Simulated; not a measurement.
# Residual resistivity of an alloy: Ru(0001) with 2 layers of random Ru-Nb, 2x2, part 2 of 2

Wanted: resistance against the alloy's length, first Ru(0001) with 2 layers of random Ru-Nb, 2x2.

unnamed code; plane-wave DFT, PBE, PAW files; ballistic transport by layer matching (Landauer), zero bias; PAW set soft_1.

So far. Step 3 (With 6 alloy layers): Over the solved energies the transmission per spin lies between 1.74 and 1.81, out of 5.46 channels of the lead on average (up to 5.94). The log calls the step of a lead's potential too much.

### Step 4. With 10 alloy layers

In 10 layers a share of 0.75 of the sites is given to Nb at random. A fresh draw is used; the growth of the resistance with length is what counts.

System of this step: Ru(0001) with 10 layers of random Ru-Nb, 2x2. The cell holds 80 atoms: 50 Ru and 30 Nb. Its edges and angles: a = 5.412 Å, b = 5.412 Å, c = 42.819 Å, α = 90.0°, β = 90.0°, γ = 120.0°. It derives from Ru. Regions: lead, 40 atoms (40 Ru); scattering region, 40 atoms (30 Nb and 10 Ru). The structure is stacked along c, and the current runs across the ab planes.

input.yaml

```yaml
crystal:
  lattice:
    - [5.4116, 0.0, 0.0]
    - [-2.7058, 4.6865830751, 0.0]
    - [0.0, 0.0, 42.819]
  atoms:
    - { symbol: Ru, position: [0.1666666667, 0.3333333333, 0.025] }
    - { symbol: Ru, position: [0.1666666667, 0.8333333333, 0.025] }
    - { symbol: Ru, position: [0.6666666667, 0.3333333333, 0.025] }
    - { symbol: Ru, position: [0.6666666667, 0.8333333333, 0.025] }
    - { symbol: Ru, position: [0.3333333333, 0.1666666667, 0.075] }
    - { symbol: Ru, position: [0.3333333333, 0.6666666667, 0.075] }
    - { symbol: Ru, position: [0.8333333333, 0.1666666667, 0.075] }
    - { symbol: Ru, position: [0.8333333333, 0.6666666667, 0.075] }
    - { symbol: Ru, position: [0.1666666667, 0.3333333333, 0.125] }
    - { symbol: Ru, position: [0.1666666667, 0.8333333333, 0.125] }
    - { symbol: Ru, position: [0.6666666667, 0.3333333333, 0.125] }
    - { symbol: Ru, position: [0.6666666667, 0.8333333333, 0.125] }
    - { symbol: Ru, position: [0.3333333333, 0.1666666667, 0.175] }
    - { symbol: Ru, position: [0.3333333333, 0.6666666667, 0.175] }
    - { symbol: Ru, position: [0.8333333333, 0.1666666667, 0.175] }
    - { symbol: Ru, position: [0.8333333333, 0.6666666667, 0.175] }
    - { symbol: Ru, position: [0.1666666667, 0.3333333333, 0.225] }
    - { symbol: Ru, position: [0.1666666667, 0.8333333333, 0.225] }
    - { symbol: Ru, position: [0.6666666667, 0.3333333333, 0.225] }
    - { symbol: Ru, position: [0.6666666667, 0.8333333333, 0.225] }
    - { symbol: Nb, position: [0.3333333333, 0.1666666667, 0.275] }
    - { symbol: Nb, position: [0.3333333333, 0.6666666667, 0.275] }
    - { symbol: Nb, position: [0.8333333333, 0.1666666667, 0.275] }
    - { symbol: Nb, position: [0.8333333333, 0.6666666667, 0.275] }
    - { symbol: Nb, position: [0.1666666667, 0.3333333333, 0.325] }
    - { symbol: Nb, position: [0.1666666667, 0.8333333333, 0.325] }
    - { symbol: Nb, position: [0.6666666667, 0.3333333333, 0.325] }
    - { symbol: Ru, position: [0.6666666667, 0.8333333333, 0.325] }
    - { symbol: Nb, position: [0.3333333333, 0.1666666667, 0.375] }
    - { symbol: Ru, position: [0.3333333333, 0.6666666667, 0.375] }
    - { symbol: Nb, position: [0.8333333333, 0.1666666667, 0.375] }
    - { symbol: Nb, position: [0.8333333333, 0.6666666667, 0.375] }
    - { symbol: Nb, position: [0.1666666667, 0.3333333333, 0.425] }
    - { symbol: Nb, position: [0.1666666667, 0.8333333333, 0.425] }
    - { symbol: Nb, position: [0.6666666667, 0.3333333333, 0.425] }
    - { symbol: Nb, position: [0.6666666667, 0.8333333333, 0.425] }
    - { symbol: Nb, position: [0.3333333333, 0.1666666667, 0.475] }
    - { symbol: Nb, position: [0.3333333333, 0.6666666667, 0.475] }
    - { symbol: Ru, position: [0.8333333333, 0.1666666667, 0.475] }
    - { symbol: Nb, position: [0.8333333333, 0.6666666667, 0.475] }
    - { symbol: Nb, position: [0.1666666667, 0.3333333333, 0.525] }
    - { symbol: Nb, position: [0.1666666667, 0.8333333333, 0.525] }
    - { symbol: Nb, position: [0.6666666667, 0.3333333333, 0.525] }
    - { symbol: Ru, position: [0.6666666667, 0.8333333333, 0.525] }
    - { symbol: Ru, position: [0.3333333333, 0.1666666667, 0.575] }
    - { symbol: Ru, position: [0.3333333333, 0.6666666667, 0.575] }
    - { symbol: Nb, position: [0.8333333333, 0.1666666667, 0.575] }
    - { symbol: Nb, position: [0.8333333333, 0.6666666667, 0.575] }
    - { symbol: Ru, position: [0.1666666667, 0.3333333333, 0.625] }
    - { symbol: Nb, position: [0.1666666667, 0.8333333333, 0.625] }
    - { symbol: Nb, position: [0.6666666667, 0.3333333333, 0.625] }
    - { symbol: Nb, position: [0.6666666667, 0.8333333333, 0.625] }
    - { symbol: Nb, position: [0.3333333333, 0.1666666667, 0.675] }
    - { symbol: Nb, position: [0.3333333333, 0.6666666667, 0.675] }
    - { symbol: Nb, position: [0.8333333333, 0.1666666667, 0.675] }
    - { symbol: Nb, position: [0.8333333333, 0.6666666667, 0.675] }
    - { symbol: Ru, position: [0.1666666667, 0.3333333333, 0.725] }
    - { symbol: Ru, position: [0.1666666667, 0.8333333333, 0.725] }
    - { symbol: Ru, position: [0.6666666667, 0.3333333333, 0.725] }
    - { symbol: Nb, position: [0.6666666667, 0.8333333333, 0.725] }
    - { symbol: Ru, position: [0.3333333333, 0.1666666667, 0.775] }
    - { symbol: Ru, position: [0.3333333333, 0.6666666667, 0.775] }
    - { symbol: Ru, position: [0.8333333333, 0.1666666667, 0.775] }
    - { symbol: Ru, position: [0.8333333333, 0.6666666667, 0.775] }
    - { symbol: Ru, position: [0.1666666667, 0.3333333333, 0.825] }
    - { symbol: Ru, position: [0.1666666667, 0.8333333333, 0.825] }
    - { symbol: Ru, position: [0.6666666667, 0.3333333333, 0.825] }
    - { symbol: Ru, position: [0.6666666667, 0.8333333333, 0.825] }
    - { symbol: Ru, position: [0.3333333333, 0.1666666667, 0.875] }
    - { symbol: Ru, position: [0.3333333333, 0.6666666667, 0.875] }
    - { symbol: Ru, position: [0.8333333333, 0.1666666667, 0.875] }
    - { symbol: Ru, position: [0.8333333333, 0.6666666667, 0.875] }
    - { symbol: Ru, position: [0.1666666667, 0.3333333333, 0.925] }
    - { symbol: Ru, position: [0.1666666667, 0.8333333333, 0.925] }
    - { symbol: Ru, position: [0.6666666667, 0.3333333333, 0.925] }
    - { symbol: Ru, position: [0.6666666667, 0.8333333333, 0.925] }
    - { symbol: Ru, position: [0.3333333333, 0.1666666667, 0.975] }
    - { symbol: Ru, position: [0.3333333333, 0.6666666667, 0.975] }
    - { symbol: Ru, position: [0.8333333333, 0.1666666667, 0.975] }
    - { symbol: Ru, position: [0.8333333333, 0.6666666667, 0.975] }
kpoints:
  mp_grid: { grid: [5, 5, 1] }
hamiltonian:
  xc: pbe
  pseudopotentials: { kind: paw, paw: { folder: soft_1 } }
scf:
  occupations: { method: fermi_dirac, width: 0.1 }
output:
  transmission:
    leads: [[0, 8]]
    kmesh: [10, 10]
    e_range: [-0.05, 0.05]
    de: 0.05
  write_potential: true
  write_density: true
  volumetric_format: npy
```

Started as:

```console
dft run input.yaml --threads 8 --pin off --max-ram 15360MiB --backend cpu --events-out ev --progress --plain --runs-dir out
```

Numbers of over 12 decimals in the logs are rounded to 6 here.

The program printed:

```text
[...]
Crystal: 80 atoms, lattice volume = 1085.972 Å³
Basis set: ecut = 420 eV, 21185 PW (Γ)
Bands: 714, of which v1, the nominal top of the filled ones, is band 595 counted from 1 (594 counted from 0)
Symmetry: 1 space group operations
[...]
k-points: 13 of 25 (time reversal used)
[...]
SCF iter   1: F=—  HF=-430725.900614 eV  |F-HF|=—  |Δ(HF+E_count)|=         —  Δρ=2.69e-1  dr2=5.26e4  ethr=3.10e-3  ⟨swp⟩=5.0  Hψ=31319  notcnv=0  defer=27
[...]
SCF iter  12: F=-430472.658988 eV  HF=-430472.658988 eV  |F-HF|=4.83e-9  |Δ(HF+E_count)|=   3.26e-9  Δρ=3.38e-7  dr2=4.89e-9  ethr=4.43e-12  ⟨swp⟩=1.0  Hψ=22416  notcnv=0
SCF 1 converged in 12 iterations: F = -430472.658988 eV  dr2 = 4.89e-9
[...]
transmission: 414 of 4108 steps passed
transmission: 825 of 4108 steps passed
[...]
transmission: 4108 of 4108 steps passed
SCF converged after 12 iterations
Free energy (F): -430472.658988 eV
[...]
Internal energy: -430470.008636 eV  (E = F + TS)
E sigma→0 (E₀):  -430471.333812 eV
Entropy (-TS):   -2.650352 eV (-33.129 meV/atom)
Fermi energy:    23.902714 eV
[...]
--- Band table (eV; the first three rows and the last of 13) ---
  k-point 0: bands = [... 591 lower, 24.5870, 24.5918, 24.6328, 24.6630, 24.7108, 24.7386, 24.7790, 24.7980, ... 115 higher]
  k-point 1: bands = [... 591 lower, 24.1762, 24.1951, 24.2234, 24.2566, 24.2781, 24.3029, 24.3389, 24.3641, ... 115 higher]
  k-point 2: bands = [... 591 lower, 23.6748, 23.7111, 23.7354, 23.7732, 23.7844, 23.8024, 23.8297, 23.8349, ... 115 higher]
  k-point 12: bands = [... 591 lower, 23.8084, 23.8231, 23.8568, 23.8785, 23.8973, 23.9271, 23.9536, 23.9592, ... 115 higher]
--- Transmission ---
  basis      : 223 plane waves across, 79 finite elements along
  points     : 52, standing for a mesh of 10 x 10
[...]
channels       : 5.280000e0 a spin
[...]
junction   : crystal 0 to crystal 0, 0.70 to 39.24 Å
    transmission   : 1.485894e0 a spin
[...]
```

Elapsed: 7 min, on 8 threads of INTEL XEON PLATINUM 8581C at 2.30GHz (Emerald Rapids), shared host; peak memory 8.1 GiB.

This step gave:

* free energy: -430472.6590 eV
* energy at zero smearing: -430471.3338 eV
* Fermi energy: 23.90 eV
* transmission per spin nearest the Fermi level: 1.486
* step of the lead's potential: 11.1 meV

Per spin. Transmission, zone mean against energy, zero at the Fermi level:

```csv
energy (eV),"transmission, zone mean"
-0.0500,1.42
0.0000,1.49
0.0500,1.38
```

Over the solved energies the transmission per spin lies between 1.38 and 1.49, out of 5.48 channels of the lead on average (up to 6).

### Step 5. The fit

This step: plane-wave DFT, PBE, PAW files; ballistic transport by layer matching (Landauer), zero bias; residual resistivity from the slope of the area resistance, atoms on the host's lattice; PAW set soft_1.

Numbers from this step:

* resistivity: 59.07 µΩ cm
* intercept: 0.4464 fΩ m²
* scatter about the fit: 0.02286 fΩ m²

Resistance, by row:

```csv
run,length (Å),T,channels N,RA (fΩ m²)
n2,4.282,2.556,5.48,0.6832
n6,12.85,1.782,5.46,1.238
n10,21.41,1.428,5.48,1.695
```

Table of area resistance by length of the alloy:

```csv
length of the alloy (Å),area resistance (fΩ m²)
4.28,0.683
12.85,1.24
21.41,1.69
```

The area resistance goes from 0.68 to 1.7 fΩ m² between 4.3 and 21.4 Å, a slope of 59 µΩ cm.

By hand from the end points: (1.695 − 0.6832) fΩ m² / (21.41 − 4.28) Å = 59 µΩ cm, since 1 fΩ m² per Å is 1000 µΩ cm.

### Step 6. Summary of results

```json
{
 "resistivity from the slope": "59.1 µΩ cm",
 "area resistance over 4.28 Å": "0.683 fΩ m²",
 "area resistance over 12.8 Å": "1.24 fΩ m²",
 "area resistance over 21.4 Å": "1.69 fΩ m²"
}
```

In words: The slope gives 59 µΩ cm. The points scatter by 0.023 fΩ m² about the line, with one random draw a length in a 2x2 cell, so the slope is a rough value. Read with a model of isotropic scattering on a spherical Fermi surface and the lead's 1.7×10¹⁵ S/m², this slope means a mean free path near 7.7 Å (a rough figure, since the alloy's own channel count differs); over these lengths the model's slope is within 3 % of its bulk resistivity. The atoms sit on the host's lattice, so scattering by size misfit is left out. With 75 % of Nb, whose own structure is another, this is a hypothetical phase. A lead's potential steps by up to 32 meV from period to period, which the log calls too much, so longer leads could move the result.

[Logs are printed without paths, hosts, clocks, repeated set-up lines and the standing remarks that a program may print on its own settings, such as how far it seeks lower states.]

[Hosts, paths, dates, database ids (printed as entryN), source tags and the programs' standing remarks are cut or masked in the printed files.]
